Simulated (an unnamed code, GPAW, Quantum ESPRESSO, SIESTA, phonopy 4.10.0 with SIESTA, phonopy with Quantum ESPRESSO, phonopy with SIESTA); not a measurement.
# AlSiPb (P-6m2): frozen phonons in the unit cell, part 2 of 2

Aim: the zone-centre modes of AlSiPb (P-6m2) from the forces on displaced atoms, in more than one program.

Quantum ESPRESSO 7.5; DFT LDA, scalar-relativistic, plane waves, PseudoDojo norm-conserving pseudopotentials (first level; the others are named where they enter).

So far. Step 5 (From forces to phonons, Quantum ESPRESSO LDA (own cell)): The lowest optical mode at Γ is imaginary, 48i cm⁻¹. Step 6 (Displaced cells, SIESTA LDA DZP): The largest force components lie between 0.022 and 0.069 eV/Å.

The structure was built from a prototype and need not be the compound's stable phase.

## (7) Force constants by phonopy, SIESTA LDA DZP (continued)

Level of this step: DFT LDA, numerical atomic orbitals (DZP), PseudoDojo norm-conserving pseudopotentials converted to PSML (phonopy 4.10.0 with SIESTA).

No LO-TO term; unit eigenvectors of the mass-weighted matrix. The modes at Γ (shares of kinetic energy by element, %) (negative means imaginary):

```
mode  frequency (cm⁻¹)  Pb %  Al %  Si %
   1             -77.3     1    37    63
   2             -11.6    21    36    43
   3             -11.6    21    36    43
   4               0.0    79    10    11
   5               0.0    79    10    11
   6               0.0    79    10    11
   7             142.2    20    53    26
   8             430.9     0    53    47
   9             430.9     0    53    47
```

Displacements in mode 1 (-77.3 cm⁻¹), the largest set to 1:
```
Pb1  0.00  0.00 -0.03
Al2  0.00  0.00 -0.78
Si3  0.00  0.00  1.00
```

Displacements in mode 7 (142.2 cm⁻¹), the largest set to 1:
```
Pb1  0.00  0.00 -0.22
Al2  0.00  0.00  1.00
Si3  0.00  0.00  0.69
```

The highest optical mode goes from 418 cm⁻¹ in the first level to 431 cm⁻¹ in the same cell.

## (8) The two compared: Quantum ESPRESSO LDA PseudoDojo 48 (own cell) and SIESTA LDA DZP

Modes are matched by rank at each shared wavevector, so modes of unlike symmetry can be paired where their order differs.

Worked out from the results:

| Item | Value |
| --- | --- |
| root-mean-square difference | 14.24 cm⁻¹ |
| largest difference | 28.9 cm⁻¹ |

Mode numbers are those of the first run; the acoustic modes at Γ are left out. Frequencies side by side, by row:

```
q (reciprocal lattice)  mode  Quantum ESPRESSO LDA PseudoDojo 48 (own cell) (cm⁻¹)  SIESTA LDA DZP (cm⁻¹)
                 0 0 0     1                                                -48.43                 -77.33
                 0 0 0     2                                                -14.98                 -11.64
                 0 0 0     3                                                -14.98                 -11.64
                 0 0 0     7                                                 141.3                  142.2
                 0 0 0     8                                                 417.5                  430.9
                 0 0 0     9                                                 417.5                  430.9
```

The largest difference on the solved modes is 28.9 cm⁻¹, 6.9 % of the first level's highest frequency, between 48i and 77i cm⁻¹ as paired by rank.

## (9) Displaced cells, GPAW LDA dzp

Atomic orbitals (dzp) on a grid make a smaller and less complete basis than plane waves.

This step: DFT LDA, scalar-relativistic, numerical atomic orbitals (dzp), GPAW PAW setups (GPAW 26.7.0).

Contents of forces.py:

```python
import os
import numpy as np
from ase.io import read, write
from gpaw import GPAW, FermiDirac
from glob import glob
from ase.parallel import parprint, world

def calculator(label):
    return GPAW(mode='lcao', basis='dzp', h=0.14, xc='LDA', kpts={'size': (12, 12, 10), 'gamma': True},
                occupations=FermiDirac(0.1), convergence={'density': 1e-7}, maxiter=200, txt=label + '.txt')

forces = []
for name in sorted(glob('POSCAR-*')):
    atoms = read(name, format='vasp')
    atoms.calc = calculator(name.replace('POSCAR', 'disp'))
    forces.append(atoms.get_forces())
    parprint(name, 'energy', round(atoms.get_potential_energy(), 6), 'eV  largest force', round(float(abs(forces[-1]).max()), 5), 'eV/A', flush=True)
if world.rank == 0:
    np.save('forces.npy', np.array(forces))
```

Contents of POSCAR:

```
Pb Al Si
 1.0000000000000000
     4.2119090043715159    0.0000000000000000    0.0000000000000000
    -2.1059545021857580    3.6476201962141550    0.0000000000000000
     0.0000000000000000    0.0000000000000000    4.3144428000000001
 Pb  Al  Si 
   1   1   1
Direct
  0.0000000000000000  0.0000000000000000  0.0000000000000000
  0.6666666666666666  0.3333333333333334  0.5000000000000000
  0.3333333333333334  0.6666666666666667  0.5000000000000000
```

Contents of displace.py:

```python
import phonopy
from phonopy.interface.calculator import read_crystal_structure, write_supercells_with_displacements

cell, info = read_crystal_structure('POSCAR', interface_mode='vasp')
ph = phonopy.Phonopy(cell, supercell_matrix=[1, 1, 1], primitive_matrix='P')
ph.generate_displacements(distance=0.01)
write_supercells_with_displacements('vasp', ph.supercell, ph.supercells_with_displacements)
ph.save('phonopy_disp.yaml')
print(len(ph.supercells_with_displacements), 'displaced supercells of', len(ph.supercell), 'atoms')
```

Started as:

```
$ python displace.py
$ mpirun -n 4 gpaw python forces.py
```

The program printed:

```text
POSCAR-001 energy -13.257367 eV  largest force 0.02226 eV/A
```

The run was cut off at its time limit.

The time allotted to this level ran out, so this level gives no phonons.

## (10) The ladder

Results are set side by side.

Optical modes at the zone centre, no LO-TO term. Levels:

```
                                        level  volume (Å³/atom)  highest (cm⁻¹)  median (cm⁻¹)  lowest optical (cm⁻¹)  imaginary modes
Quantum ESPRESSO LDA PseudoDojo 48 (own cell)             22.09           417.5           63.1                  -48.4                3
                               SIESTA LDA DZP             22.09           430.9           65.3                  -77.3                3
```

The highest mode spans 417.5 to 430.9 cm⁻¹ over the rows.

## (11) Outcome

| Property | Result |
| --- | --- |
| space group after relaxation | P-6m2 |
| highest and lowest optical mode, Quantum ESPRESSO LDA PseudoDojo 48 (own cell) | 418 and -48 cm⁻¹ |
| highest and lowest optical mode, SIESTA LDA DZP | 431 and -77 cm⁻¹ |
| highest optical zone-centre mode (no LO-TO term) (first level) | 417.5 cm⁻¹ |

What this shows: With Quantum ESPRESSO LDA the optical modes of AlSiPb at the zone centre run from 48i to 418 cm⁻¹, so the structure is a saddle point at this level. In the first level's cell, SIESTA LDA DZP misses Quantum ESPRESSO LDA PseudoDojo 48 by 3.4 % of its highest frequency (root mean square). Imaginary modes count as negative numbers here; near zero a small change of the force constants moves a frequency far, so these shares overstate differences in soft modes and another measure could rank the levels otherwise. The levels ran on unlike k meshes (12×12×10 and 15×15×10), which enters the differences in a metal. Where modes are paired by rank, a crossing of modes can hide larger changes than these shares show. No phonons were obtained from GPAW LDA dzp. Every level has imaginary modes at the zone centre, so this structure is a saddle point. These are harmonic frequencies at zero temperature: anharmonic shifts and linewidths and thermal expansion are left out. Spin-orbit coupling is left out, which can matter for the heavy elements here. In a metal the frequencies hang on the k mesh and the smearing, most of all near Kohn anomalies. The runs are without spin polarisation, although the cell has an odd electron count or an open d or f shell, so a magnetic state was not tested. The unnamed code's run uses PAW files made for PBE under another functional. The structure is a hypothetical one, built on a prototype. The electrons are smeared by 0.1 eV in the forces, which acts like an electron temperature; in a metal or semimetal, modes can move by several per cent with it and with the k mesh.

[Host names and launcher messages were left out of these logs when they were recorded.]

[Logs are printed without paths, hosts, clocks, repeated set-up lines and the standing remarks that a program may print on its own settings, such as how far it seeks lower states.]

[Hosts, paths, dates, database ids (printed as entryN), source tags and the programs' standing remarks are cut or masked in the printed files.]
